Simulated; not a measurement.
# linear Ir chain, moments started antiparallel under tension and compression

Does stretching change the magnetism or the channel count of the linear Ir chain, moments started antiparallel?

Calculated with an electronic-structure code; DFT PBE, plane waves, PAW; relaxation of a chain's period, in the first sound run; inputs show where later runs differ.

Report form: the programs' logs are mostly left out.

In doubt: warnings of the run leave room for a lower electronic state (steps 10, 11), so energies may not be the lowest and differences between runs may mislead.

## (1) The structure

The cell holds 2 atoms: 2 Ir. Its edges and angles: a = 7.500 Å, b = 7.500 Å, c = 5.358 Å, α = 90.0°, β = 90.0°, γ = 90.0°. Vacuum lies along a and b. The structure's axis is c.

## (2) The relaxed wire

Band widths follow the bond lengths, so the chain is relaxed first. The atoms and the third cell vector are free; the box across stays fixed as vacuum. Moments are seeded so that a magnetic state can form if it lies lower. A Fermi-Dirac smearing is set since the result may be a metal. The pressure printed is a third of the stress's trace over the whole box, vacuum included; only the stress along the axis is relaxed.

Contents of input.yaml:

```yaml
crystal:
  lattice:
    - [7.5, 0.0, 0.0]
    - [0.0, 7.5, 0.0]
    - [0.0, 0.0, 5.358]
  atoms:
    - { symbol: Ir, position: [0.5, 0.5, 0.0], spin: 1.0 }
    - { symbol: Ir, position: [0.5, 0.5, 0.5], spin: -1.0 }
magnetization:
  spin_polarized: true
kpoints:
  mp_grid: { grid: [1, 1, 15] }
scf:
  occupations: { method: fermi_dirac, width: 0.05 }
hamiltonian:
  xc: pbe
relax:
  cell: { fix: [a, b, alpha, beta, gamma] }
  max_steps: 60
```

The run is started by

```
$ dft run input.yaml --threads 4 --pin off --max-ram 8192MiB --backend cpu --events-out ev --progress --plain --runs-dir out
```

Elapsed: 9.6 s, on 4 threads of Arm Neoverse V2, shared host; peak memory 0.58 GiB.

The steps of the relaxation:

| step | energy less that of the first step (eV) | largest force component (eV/Å) | pressure (GPa) | volume (Å³) |
| --- | --- | --- | --- | --- |
| 1 | 0.0000 | 0.0000 | -2.83 | 301.39 |
| 2 | -0.8445 | 0.0000 | -3.19 | 286.69 |
| 3 | -1.5898 | 0.0000 | -2.25 | 272.00 |
| 4 | -1.9452 | 0.0000 | -0.28 | 257.31 |
| 5 | -1.9471 | 0.0000 | -0.01 | 255.83 |
| 6 | -1.9473 | 0.0000 | -0.08 | 256.23 |
| 7* | -1.9435 | 0.0000 | -0.08 | 256.23 |

Relaxation steps marked * repeat the geometry before them on a plane-wave basis chosen anew for their cell, so energy and pressure can jump there.

Forces are held to the 16 operations that the run works with; a distortion that breaks them can't arise in this run.

| cell as run | before | after | change |
| --- | --- | --- | --- |
| c (Å) | 5.358 | 4.555 | -15.0 % |

The relaxed structure:

```xyz
2
Lattice="7.5000 0.0000 0.0000 0.0000 7.5000 0.0000 0.0000 0.0000 4.5551" Properties=species:S:1:pos:R:3
Ir    3.7500    3.7500    0.0000
Ir    3.7500    3.7500    2.2776
```

Numbers from this step:

```
energy at zero smearing    : -23862.9214 eV
cell length along the wire : 4.555 Å
```

The cell's length comes to 4.555 Å with no moment. The two atoms stand evenly on a line, so the true period is half of it. That is -15 % against the start, more than a small adjustment.

## (3) At a set period, period over the relaxed period 0.88, k-mesh 1×1×20

This step: DFT PBE, plane waves, PAW; channels and complex bands of a perfect chain.

The period is set to 0.88 times the relaxed one: shorter bonds widen the bands.

The cell differs from the one that the last finished run ended in (c 4.555 → 4.009 Å).

input.yaml, the sections that differ from step 2:

```yaml
crystal:
  lattice:
    - [7.5, 0.0, 0.0]
    - [0.0, 7.5, 0.0]
    - [0.0, 0.0, 4.0085092633]
  atoms:
    - { symbol: Ir, position: [0.5, 0.5, 0.0], spin: 1.0 }
    - { symbol: Ir, position: [0.5, 0.5, 0.5], spin: -1.0 }
kpoints:
  mp_grid: { grid: [1, 1, 20] }
output:
  transmission:
    e_range: [-2, 2]
    de: 0.035
    kmesh: [1, 1]
    reduced_basis: true
    leads: [[0, 0]]
  stress: true
# magnetization, scf, hamiltonian: as in step 2
# relax: removed
```

Run time: 20 s. Hardware: 4 threads; peak memory 0.52 GiB.

Numbers from this step:

```yaml
energy_at_zero_smearing: -23860.2159 eV
total_moment: 0.7226 μB
absolute_moment: 0.7323 μB
channels_at_the_energy_nearest_the_fermi_level_spin_up: 4
channels_at_the_energy_nearest_the_fermi_level_spin_down: 6
conductance_of_the_lead_as_this_run_defines_it: 5.043 G₀
band_gap: 0 eV
```

Table of open channels of the lead by energy, zero at the Fermi level:

| energy (eV) | spin up | spin down |
| --- | --- | --- |
| -2.000 | 6 | 6 |
| -1.790 | 6 | 6 |
| -1.615 | 6 | 6 |
| -1.405 | 6 | 6 |
| -1.195 | 6 | 6 |
| -0.985 | 6 | 6 |
| -0.810 | 6 | 6 |
| -0.600 | 6 | 6 |
| -0.390 | 6 | 6 |
| -0.215 | 6 | 6 |
| -0.005 | 4 | 6 |
| 0.205 | 4 | 6 |
| 0.415 | 4 | 4 |
| 0.590 | 4 | 4 |
| 0.800 | 4 | 4 |
| 1.010 | 4 | 4 |
| 1.185 | 4 | 4 |
| 1.395 | 4 | 4 |
| 1.605 | 4 | 4 |
| 1.815 | 3 | 4 |

Site moment by atom:

| atom | site moment (μB) |
| --- | --- |
| Ir1 | 0.230 |
| Ir2 | 0.230 |

At the computed energy nearest the Fermi level there are 4 spin-up and 6 spin-down channels, and the thermal average gives 5.04 G₀.

## (4) The chain at a fixed length, period over the relaxed period 0.92, k-mesh 1×1×20

The period is set to 0.92 times the relaxed one: shorter bonds widen the bands.

The cell differs from the one that the last finished run ended in (c 4.009 → 4.191 Å).

input.yaml: that of step 3 with these lines changed.

```diff
@@ -4,3 +4,3 @@
     - [0.0, 7.5, 0.0]
-    - [0.0, 0.0, 4.0085092633]
+    - [0.0, 0.0, 4.1907142298]
   atoms:
```

Elapsed: 58 s, on 4 threads; peak memory 0.66 GiB.

At the computed energy nearest the Fermi level there are 4 spin-up and 6 spin-down channels, and the thermal average gives 5.00 G₀.

## (5) The chain at a fixed length, period over the relaxed period 0.96, k-mesh 1×1×19

The period is set to 0.96 times the relaxed one: shorter bonds widen the bands.

The cell differs from the one that the last finished run ended in (c 4.191 → 4.373 Å).

input.yaml: that of step 4 with these lines changed.

```diff
@@ -4,3 +4,3 @@
     - [0.0, 7.5, 0.0]
-    - [0.0, 0.0, 4.1907142298]
+    - [0.0, 0.0, 4.3729191963]
   atoms:
@@ -11,3 +11,3 @@
 kpoints:
-  mp_grid: { grid: [1, 1, 20] }
+  mp_grid: { grid: [1, 1, 19] }
 scf:
```

Wall time 46 s (4 threads); peak memory 0.65 GiB.

At the computed energy nearest the Fermi level there are 6 spin-up and 4 spin-down channels, and the thermal average gives 5.00 G₀.

## (6) The chain at a fixed length, period over the relaxed period 1, k-mesh 1×1×18

The period is set to 1.0 times the relaxed one, as the point of reference.

input.yaml: that of step 5 with these lines changed.

```diff
@@ -4,3 +4,3 @@
     - [0.0, 7.5, 0.0]
-    - [0.0, 0.0, 4.3729191963]
+    - [0.0, 0.0, 4.5551241628]
   atoms:
@@ -11,3 +11,3 @@
 kpoints:
-  mp_grid: { grid: [1, 1, 19] }
+  mp_grid: { grid: [1, 1, 18] }
 scf:
```

Wall time 57 s (4 threads); peak memory 0.66 GiB.

Open channels of the lead against energy, zero at the Fermi level:

| energy (eV) | spin up | spin down |
| --- | --- | --- |
| -2.000 | 3 | 4 |
| -1.790 | 4 | 6 |
| -1.615 | 4 | 6 |
| -1.405 | 4 | 6 |
| -1.195 | 6 | 6 |
| -0.985 | 6 | 6 |
| -0.810 | 6 | 6 |
| -0.600 | 6 | 6 |
| -0.390 | 6 | 6 |
| -0.215 | 6 | 4 |
| -0.005 | 6 | 4 |
| 0.205 | 6 | 4 |
| 0.415 | 4 | 4 |
| 0.590 | 4 | 4 |
| 0.800 | 4 | 3 |
| 1.010 | 4 | 3 |
| 1.185 | 3 | 3 |
| 1.395 | 3 | 3 |
| 1.605 | 3 | 3 |
| 1.815 | 3 | 3 |

At the computed energy nearest the Fermi level there are 6 spin-up and 4 spin-down channels, and the thermal average gives 5.00 G₀.

## (7) The chain at a fixed length, period over the relaxed period 1.04, k-mesh 1×1×17

The period is set to 1.04 times the relaxed one: longer bonds narrow the bands.

The cell differs from the one that the last finished run ended in (c 4.555 → 4.737 Å).

input.yaml: that of step 6 with these lines changed.

```diff
@@ -4,3 +4,3 @@
     - [0.0, 7.5, 0.0]
-    - [0.0, 0.0, 4.5551241628]
+    - [0.0, 0.0, 4.7373291294]
   atoms:
@@ -11,3 +11,3 @@
 kpoints:
-  mp_grid: { grid: [1, 1, 18] }
+  mp_grid: { grid: [1, 1, 17] }
 scf:
```

Elapsed: 54 s, on 4 threads; peak memory 0.65 GiB.

At the computed energy nearest the Fermi level there are 6 spin-up and 4 spin-down channels, and the thermal average gives 5.00 G₀. The change of length costs 0.150 eV a cell and leaves an absolute moment of 1.44 μB a cell.

## (8) At a set period, period over the relaxed period 1.08, k-mesh 1×1×17

The period is set to 1.08 times the relaxed one: longer bonds narrow the bands.

The cell differs from the one that the last finished run ended in (c 4.737 → 4.920 Å).

input.yaml: that of step 7 with these lines changed.

```diff
@@ -4,3 +4,3 @@
     - [0.0, 7.5, 0.0]
-    - [0.0, 0.0, 4.7373291294]
+    - [0.0, 0.0, 4.9195340959]
   atoms:
```

Run time: 64 s. Hardware: 4 threads; peak memory 0.67 GiB.

At the computed energy nearest the Fermi level there are 6 spin-up and 4 spin-down channels, and the thermal average gives 5.00 G₀. The change of length costs 0.538 eV a cell and leaves an absolute moment of 1.74 μB a cell.

## (9) The chain at a fixed length, period over the relaxed period 1.13, k-mesh 1×1×16

The period is set to 1.13 times the relaxed one: longer bonds narrow the bands.

The cell differs from the one that the last finished run ended in (c 4.920 → 5.147 Å).

input.yaml: that of step 8 with these lines changed.

```diff
@@ -4,3 +4,3 @@
     - [0.0, 7.5, 0.0]
-    - [0.0, 0.0, 4.9195340959]
+    - [0.0, 0.0, 5.147290304]
   atoms:
@@ -11,3 +11,3 @@
 kpoints:
-  mp_grid: { grid: [1, 1, 17] }
+  mp_grid: { grid: [1, 1, 16] }
 scf:
```

The job ended after 69 s (4 threads; peak memory 0.69 GiB).

The open channels of the lead by energy, zero at the Fermi level:

| energy (eV) | spin up | spin down |
| --- | --- | --- |
| -2.000 | 3 | 3 |
| -1.895 | 3 | 3 |
| -1.790 | 3 | 3 |
| -1.685 | 4 | 3 |
| -1.615 | 4 | 3 |
| -1.510 | 6 | 3 |
| -1.405 | 6 | 3 |
| -1.300 | 6 | 3 |
| -1.195 | 6 | 3 |
| -1.090 | 6 | 3 |
| -0.985 | 6 | 3 |
| -0.915 | 6 | 4 |
| -0.810 | 4 | 4 |
| -0.705 | 4 | 4 |
| -0.600 | 4 | 4 |
| -0.495 | 4 | 6 |
| -0.390 | 4 | 6 |
| -0.285 | 4 | 6 |
| -0.215 | 4 | 6 |
| -0.110 | 3 | 6 |
| -0.005 | 3 | 6 |
| 0.100 | 3 | 6 |
| 0.205 | 3 | 6 |
| 0.310 | 3 | 4 |
| 0.415 | 3 | 4 |
| 0.485 | 3 | 4 |
| 0.590 | 3 | 4 |
| 0.695 | 1 | 4 |
| 0.800 | 1 | 4 |
| 0.905 | 1 | 4 |
| 1.010 | 1 | 3 |
| 1.115 | 1 | 3 |
| 1.185 | 1 | 3 |
| 1.290 | 1 | 3 |
| 1.395 | 1 | 1 |
| 1.500 | 1 | 1 |
| 1.605 | 1 | 1 |
| 1.710 | 1 | 1 |
| 1.815 | 1 | 1 |
| 1.885 | 1 | 1 |

At the computed energy nearest the Fermi level there are 3 spin-up and 6 spin-down channels, and the thermal average gives 4.50 G₀. The change of length costs 1.148 eV a cell and leaves an absolute moment of 2.92 μB a cell.

For the conductance of the lead as this run defines it, step 3 gave 5.04 G₀; this run, with period over the relaxed period 1.13 and k-mesh 1×1×16, gives 4.50 G₀ (-11 %).

## (10) At a set period, period over the relaxed period 1.2, k-mesh 1×1×15

The period is set to 1.2 times the relaxed one: longer bonds narrow the bands.

The cell differs from the one that the last finished run ended in (c 5.147 → 5.466 Å).

input.yaml: that of step 9 with these lines changed.

```diff
@@ -4,3 +4,3 @@
     - [0.0, 7.5, 0.0]
-    - [0.0, 0.0, 5.147290304]
+    - [0.0, 0.0, 5.4661489954]
   atoms:
@@ -11,3 +11,3 @@
 kpoints:
-  mp_grid: { grid: [1, 1, 16] }
+  mp_grid: { grid: [1, 1, 15] }
 scf:
```

It took 58 s on 4 threads; peak memory 0.68 GiB.

At the computed energy nearest the Fermi level there are 4 spin-up and 4 spin-down channels, and the thermal average gives 4.03 G₀. The change of length costs 2.305 eV a cell and leaves an absolute moment of 2.85 μB a cell.

For the conductance of the lead as this run defines it, step 3 gave 5.04 G₀; this run, with period over the relaxed period 1.2 and k-mesh 1×1×15, gives 4.03 G₀ (-20 %).

## (11) At a set period, period over the relaxed period 1.3, k-mesh 1×1×14

The period is set to 1.3 times the relaxed one: longer bonds narrow the bands.

The cell differs from the one that the last finished run ended in (c 5.466 → 5.922 Å).

input.yaml: that of step 10 with these lines changed.

```diff
@@ -4,3 +4,3 @@
     - [0.0, 7.5, 0.0]
-    - [0.0, 0.0, 5.4661489954]
+    - [0.0, 0.0, 5.9216614117]
   atoms:
@@ -11,3 +11,3 @@
 kpoints:
-  mp_grid: { grid: [1, 1, 15] }
+  mp_grid: { grid: [1, 1, 14] }
 scf:
```

Wall time 60 s (4 threads); peak memory 0.71 GiB; 3.8 min of CPU time.

Open channels of the lead against energy, zero at the Fermi level:

| energy (eV) | spin up | spin down |
| --- | --- | --- |
| -2.000 | 1 | 1 |
| -1.895 | 1 | 1 |
| -1.790 | 3 | 3 |
| -1.685 | 2 | 2 |
| -1.615 | 2 | 2 |
| -1.510 | 2 | 2 |
| -1.405 | 3 | 3 |
| -1.300 | 1 | 1 |
| -1.195 | 1 | 1 |
| -1.090 | 1 | 1 |
| -0.985 | 1 | 1 |
| -0.915 | 1 | 1 |
| -0.810 | 1 | 1 |
| -0.705 | 1 | 1 |
| -0.600 | 1 | 1 |
| -0.495 | 3 | 3 |
| -0.390 | 3 | 3 |
| -0.285 | 3 | 3 |
| -0.215 | 3 | 3 |
| -0.110 | 3 | 3 |
| -0.005 | 4 | 4 |
| 0.100 | 4 | 4 |
| 0.205 | 3 | 3 |
| 0.310 | 2 | 2 |
| 0.415 | 1 | 1 |
| 0.485 | 1 | 1 |
| 0.590 | 1 | 1 |
| 0.695 | 1 | 1 |
| 0.800 | 1 | 1 |
| 0.905 | 1 | 1 |
| 1.010 | 1 | 1 |
| 1.115 | 1 | 1 |
| 1.185 | 1 | 1 |
| 1.290 | 1 | 1 |
| 1.395 | 1 | 1 |
| 1.500 | 1 | 1 |
| 1.605 | 1 | 1 |
| 1.710 | 1 | 1 |
| 1.815 | 1 | 1 |
| 1.885 | 1 | 1 |

At the computed energy nearest the Fermi level there are 4 spin-up and 4 spin-down channels, and the thermal average gives 3.79 G₀. The change of length costs 3.536 eV a cell and leaves an absolute moment of 3.85 μB a cell.

## (12) Comparing the runs

Times are for 4 threads of Arm Neoverse V2, shared host. The runs compared:

| no. | period over the relaxed period | conductance of the lead as this run defines it (G₀) | absolute moment (μB) | energy at zero smearing less the lowest (eV) | time | memory (GiB) |
| --- | --- | --- | --- | --- | --- | --- |
| 1 | 0.88 | 5.043 | 0.7323 | 2.786 | 20 s | 0.52 |
| 2 | 0.92 | 5.005 | 0.9612 | 1.061 | 58 s | 0.66 |
| 3 | 0.96 | 5.000 | 1.242 | 0.2470 | 46 s | 0.65 |
| 4 | 1 | 5.000 | 1.326 | 0 | 57 s | 0.66 |
| 5 | 1.04 | 5.000 | 1.438 | 0.1499 | 54 s | 0.65 |
| 6 | 1.08 | 5.000 | 1.736 | 0.5381 | 64 s | 0.67 |
| 7 | 1.13 | 4.501 | 2.920 | 1.148 | 69 s | 0.69 |
| 8 | 1.2 | 4.030 | 2.846 | 2.305 | 58 s | 0.68 |
| 9 | 1.3 | 3.793 | 3.854 | 3.536 | 60 s | 0.71 |

## (13) The same system on other settings

This step: DFT PBE, plane waves, PAW; channels and complex bands of a perfect chain; changed: accuracy = "low", scf.mixing.preconditioner = "local_kerker", scf.occupations.method = "methfessel_paxton", scf.occupations.width = 0.001.

The atoms of the run at the relaxed period are kept and the input is varied, to see whether the result depends on it.

input.yaml, the sections that differ from step 11:

```yaml
crystal:
  lattice:
    - [7.5, 0.0, 0.0]
    - [0.0, 7.5, 0.0]
    - [0.0, 0.0, 4.5551241628]
  atoms:
    - { symbol: Ir, position: [0.5, 0.5, 0.0], spin: 1.0 }
    - { symbol: Ir, position: [0.5, 0.5, 0.5], spin: -1.0 }
kpoints:
  mp_grid: { grid: [1, 1, 18] }
scf:
  occupations: { method: methfessel_paxton, width: 0.001 }
  mixing: { preconditioner: local_kerker }
accuracy: low
# magnetization, hamiltonian, output: as in step 11
```

It took 49 s on 4 threads; peak memory 0.63 GiB.

The run finished with changed settings (accuracy = "low", scf.mixing.preconditioner = "local_kerker", scf.occupations.method = "methfessel_paxton" and scf.occupations.width = 0.001); it serves as a test.

## (14) Outcome

| Item | Value |
| --- | --- |
| relaxed cell length | 4.555 Å |
| conductance at period × 0.88 | 5.04 G₀ |
| conductance at period × 1.0 | 5.00 G₀ |
| conductance at period × 1.13 | 4.50 G₀ |
| conductance at period × 1.3 | 3.79 G₀ |
| absolute moment at period × 0.88 | 0.732 μB |
| absolute moment at period × 1.0 | 1.33 μB |
| absolute moment at period × 1.3 | 3.85 μB |

**Reading.** The moment is 0.73 μB at the shortest period and 3.85 μB at the longest, as longer bonds narrow the bands. The conductance goes from 5.04 G₀ at the shortest period to 3.79 G₀ at the longest, while the magnetic state changes too. The relaxation ended on 0.00 μB and the later run at its final period on 1.33 μB; the two differ in mesh and start, so the moment is sensitive to these here. At the relaxed period it is a straight line with bonds of 2.28 Å, as the straight start enforces by symmetry. Transport is coherent and elastic here: the atoms are frozen, so scattering by vibrations plays no part. Spin-orbit coupling is left out, which matters for the bands of heavy atoms. No search over magnetic orders was made; another may lie lower. The program warns that another magnetic order came up in at least one run, so relaxation and transmission may not share one magnetic state, and it may not be the lowest. Conductances of a perfect chain off the multiples of half a G0 come from band edges within the thermal window; the square box also splits pairs of bands that an isolated chain keeps degenerate, which moves such edges.

[Logs are printed without paths, hosts, clocks, repeated set-up lines and the standing remarks that a program may print on its own settings, such as how far it seeks lower states.]

[Hosts, paths, dates, database ids (printed as entryN), source tags and the programs' standing remarks are cut or masked in the printed files.]
